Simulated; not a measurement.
# Lattice dynamics of TlCl (model cell, started as zinc blende), part 3 of 3

Task: relax TlCl (model cell, started as zinc blende), then find its harmonic phonons.

DFT PBEsol, scalar-relativistic, plane waves, PAW.

So far. Step 3 (Tight relaxation): The forces vanish by symmetry and the pressure is 0.002 GPa, within the tolerances set. The cell now holds 43.40 Å³/atom. Step 4 (Zone-centre response): Before it was imposed, the acoustic sum rule was missed by 2.1e-5 eV/Å² and the charge sum rule by 3.1e-6 e. Small misses are needed for a sound result but don't prove that mesh and cutoff are converged. The lowest optical mode is real, 107 cm⁻¹. The relaxed cell has a = 7.029 Å (conventional setting).

The structure was built from a prototype and need not be the compound's stable phase.

### Step 5. Phonons on a q mesh (continued)

Phonopy on the run's constants, 15x15x15 mesh, Gaussian sigma 2.0 cm-1. Interpolated from a 2×2×2 q mesh. Table of partial phonon density of states by wavenumber; read off at these points; values in 1/cm⁻¹/cell:

| wavenumber (cm⁻¹) | Cl | Tl |
| --- | --- | --- |
| -15.0 | 0 | 0 |
| -10.0 | 4.0e-5 | 8.7e-5 |
| -5.0 | 0.0011 | 0.00242 |
| 0.0 | 0.0028 | 0.0103 |
| 5.0 | 0.0129 | 0.0503 |
| 9.2 | 0.0241 | 0.0870 |
| 10.0 | 0.0233 | 0.0832 |
| 15.0 | 0.0117 | 0.0387 |
| 20.0 | 0.00738 | 0.0284 |
| 25.0 | 0.00566 | 0.0261 |
| 30.0 | 0.00573 | 0.0327 |
| 35.0 | 0.00573 | 0.0388 |
| 40.0 | 0.00400 | 0.0299 |
| 45.0 | 0.00243 | 0.0194 |
| 50.0 | 0.00378 | 0.0469 |
| 53.9 | 0.00435 | 0.0848 |
| 55.0 | 0.00377 | 0.0786 |
| 60.0 | 7.3e-4 | 0.0216 |
| 65.0 | 1.6e-5 | 9.6e-4 |
| 70.0 | 0 | 0 |
| 75.0 | 0.00143 | 7.0e-4 |
| 80.0 | 0.0189 | 0.00874 |
| 85.0 | 0.0413 | 0.0160 |
| 90.0 | 0.0518 | 0.0151 |
| 95.0 | 0.0699 | 0.0165 |
| 98.6 | 0.0919 | 0.0194 |
| 100.0 | 0.0903 | 0.0180 |
| 105.0 | 0.0401 | 0.00565 |
| 110.0 | 0.00704 | 5.3e-4 |
| 115.0 | 0.0153 | 8.5e-4 |
| 120.0 | 0.0245 | 9.9e-4 |
| 125.0 | 0.0318 | 0.0011 |
| 129.3 | 0.0343 | 0.00128 |
| 130.0 | 0.0337 | 0.00126 |
| 135.0 | 0.0281 | 0.00129 |
| 140.0 | 0.0251 | 0.00134 |
| 145.0 | 0.0169 | 0.00138 |
| 150.0 | 0.00980 | 0.00117 |
| 155.0 | 0.00442 | 6.6e-4 |
| 160.0 | 2.7e-4 | 4.7e-5 |
| 165.0 | 0 | 0 |

Second derivatives of the energy by pair, one row for each kind of neighbour of each atom listed. Each entry sums the pair over the periodic images of the supercell that the q mesh stands for, and in a polar crystal it holds the long-range dipole part too. Force constants by pair, by row:

| atom | neighbour | distance (Å) | third of the trace (eV/Å²) | along the pair's line (eV/Å²) |
| --- | --- | --- | --- | --- |
| Tl1 | itself | 0 | 1.845 | – |
| Tl1 | Cl | 3.044 | -0.2928 | -0.8104 |
| Tl1 | Tl | 4.97 | -0.0868 | -0.4765 |
| Tl1 | Cl | 5.828 | -0.0252 | -0.0609 |
| Tl1 | Tl | 7.029 | -0.0523 | -0.0523 |
| Cl2 | itself | 0 | 1.297 | – |
| Cl2 | Tl | 3.044 | -0.2928 | -0.8104 |
| Cl2 | Cl | 4.97 | 0.0063 | -0.3676 |
| Cl2 | Tl | 5.828 | -0.0252 | -0.0609 |
| Cl2 | Cl | 7.029 | -0.063 | -0.063 |

Symmetry leaves 3 wavevectors to solve. The lowest mode among them, the acoustic zeros apart, lies at q = (0, -0.5, -0.5) and is slightly imaginary, 5.8i cm⁻¹, too near zero to call.

### Step 6. Another isotope, element Cl, natural mass 35.45 amu

An isotope changes the mass and not the force constants, so no new electronic calculation is needed; the shifts show which modes move this element.

The same force constants with the mass of Cl changed from 35.450 to 36.966 u (phonopy, no LO-TO term). Both lists are sorted by frequency; levels can cross, so a row need not hold one and the same mode. Modes under 3 cm⁻¹ are left out. Isotope shifts, by row:

| q | rank | natural mass (cm⁻¹) | changed mass (cm⁻¹) |
| --- | --- | --- | --- |
| 0 0 0 | 4 | 107 | 105.1 |
| 0 0 0 | 5 | 107 | 105.1 |
| 0 0 0 | 6 | 107 | 105.1 |
| 0 0 -0.5 | 1 | 6.87 | 6.84 |
| 0 0 -0.5 | 2 | 6.87 | 6.84 |
| 0 0 -0.5 | 3 | 59.98 | 59.94 |
| 0 0 -0.5 | 4 | 95.89 | 94.3 |
| 0 0 -0.5 | 5 | 95.89 | 94.3 |
| 0 0 -0.5 | 6 | 129.6 | 127 |
| 0 -0.5 -0.5 | 1 | -5.81 | -5.77 |
| 0 -0.5 -0.5 | 2 | -5.81 | -5.77 |
| 0 -0.5 -0.5 | 3 | 62.73 | 62.73 |
| 0 -0.5 -0.5 | 4 | 76.87 | 75.82 |
| 0 -0.5 -0.5 | 5 | 76.87 | 75.82 |
| 0 -0.5 -0.5 | 6 | 142.4 | 139.4 |

A mode of this element alone would shift by -2.07 %. The highest zone-centre frequency without the field goes from 107.0 to 105.1 cm⁻¹ (-1.8 %). The product of the frequency ratios over all optical modes at Γ is 0.948; the product rule, (m/m′)^(3k/2) (M′/M)^(3/2) with k = 1 such atoms and M the mass of the cell, gives 0.948.

### Step 7. Another isotope, element Tl, natural mass 204.38 amu

The same for Tl, from 204.38 to 202.97 u.

The same force constants with the mass of Tl changed from 204.380 to 202.972 u (phonopy, no LO-TO term). Both lists are sorted by frequency; levels can cross, so a row need not hold one and the same mode. Modes under 3 cm⁻¹ are left out. Isotope shifts, by row:

| q | rank | natural mass (cm⁻¹) | changed mass (cm⁻¹) |
| --- | --- | --- | --- |
| 0 0 0 | 4 | 107 | 107.1 |
| 0 0 0 | 5 | 107 | 107.1 |
| 0 0 0 | 6 | 107 | 107.1 |
| 0 0 -0.5 | 1 | 6.87 | 6.88 |
| 0 0 -0.5 | 2 | 6.87 | 6.88 |
| 0 0 -0.5 | 3 | 59.98 | 60.18 |
| 0 0 -0.5 | 4 | 95.89 | 95.96 |
| 0 0 -0.5 | 5 | 95.89 | 95.96 |
| 0 0 -0.5 | 6 | 129.6 | 129.6 |
| 0 -0.5 -0.5 | 1 | -5.81 | -5.83 |
| 0 -0.5 -0.5 | 2 | -5.81 | -5.83 |
| 0 -0.5 -0.5 | 3 | 62.73 | 62.95 |
| 0 -0.5 -0.5 | 4 | 76.87 | 76.96 |
| 0 -0.5 -0.5 | 5 | 76.87 | 76.96 |
| 0 -0.5 -0.5 | 6 | 142.4 | 142.4 |

A mode of this element alone would shift by +0.35 %. The highest zone-centre frequency without the field goes from 107.0 to 107.1 cm⁻¹ (+0.0 %). The product of the frequency ratios over all optical modes at Γ is 1.001; the product rule, (m/m′)^(3k/2) (M′/M)^(3/2) with k = 1 such atoms and M the mass of the cell, gives 1.002.

### Step 8. Outcome

| Property | Result |
| --- | --- |
| space group after relaxation (within 0.01 Å) | F-43m |
| volume per atom | 43.4 Å³ |
| gap on the k-mesh | 3.07 eV |
| highest optical mode at the zone centre (no LO-TO term) | 107 cm⁻¹ |
| top of the zone-centre spectrum with the field | 158 cm⁻¹ |
| lowest optical zone-centre mode | 107 cm⁻¹ |
| mean high-frequency dielectric constant | 3.08 |
| mean static dielectric constant | 6.68 |
| largest Born charge (third of the trace) | 1.48 e |
| lowest mode on the q mesh (acoustic modes at Γ apart) | -5.8 cm⁻¹ |
| highest frequency on the path or at a solved wavevector | 158 cm⁻¹ |
| imaginary modes on the 2×2×2 q mesh | one or more, weakly |

In words: No mode is clearly imaginary at the 3 irreducible wavevectors solved, but the lowest, 5.8i cm⁻¹, is too near zero to call. Without the field, the optical modes at Γ form one degenerate level at 107 cm⁻¹. The highest mode in this list at Γ, 107.0 cm⁻¹, is mostly motion of Cl (85 % of the kinetic energy). With the macroscopic field of the longitudinal modes the top of the zone-centre spectrum lies at 158 cm⁻¹, against 107 cm⁻¹ without it. Lattice motion raises the mean dielectric constant from 3.080 to 6.680. The strongest infrared line is at 107 cm⁻¹. Averaged over orientations, the strongest Raman line at 532 nm and 300 K is at 107 cm⁻¹, among the modes without the field; their longitudinal partners can be Raman active too. The program warns that the interpolation holds no quadrupole term, so branches close to Γ can be off in this crystal. Spin-orbit coupling is left out, which can matter for the heavy elements here. The starting cell was built on a prototype and not taken from a measurement, so the phase need not exist. These are harmonic frequencies at zero temperature: anharmonic shifts, linewidths and thermal expansion are left out.

Measured cost of this study's runs, whether or not they are used above (PBEsol, TlCl, 2 atoms, cutoff 420 eV):

| run | k-mesh | q-mesh | hardware | wall time |
| --- | --- | --- | --- | --- |
| SCF | 4×4×4 | – | 4 threads of Arm Neoverse N1, shared host | 0.93 s |
| cell relaxation | 6×6×6 | – | 4 threads of Arm Neoverse N1, shared host | 7.9 s |
| cell relaxation | 8×8×8 | – | 4 threads of Arm Neoverse N1, shared host | 5.6 s |
| DFPT phonons and Raman tensors | 8×8×8 | – | 4 threads of Arm Neoverse N1, overloaded host | 8.3 min |
| DFPT phonons | 8×8×8 | 2×2×2 | 4 threads of Arm Neoverse N1, shared host | 67 s |

[Hosts, paths, dates, database ids (printed as entryN), source tags and the programs' standing remarks are cut or masked in the printed files.]
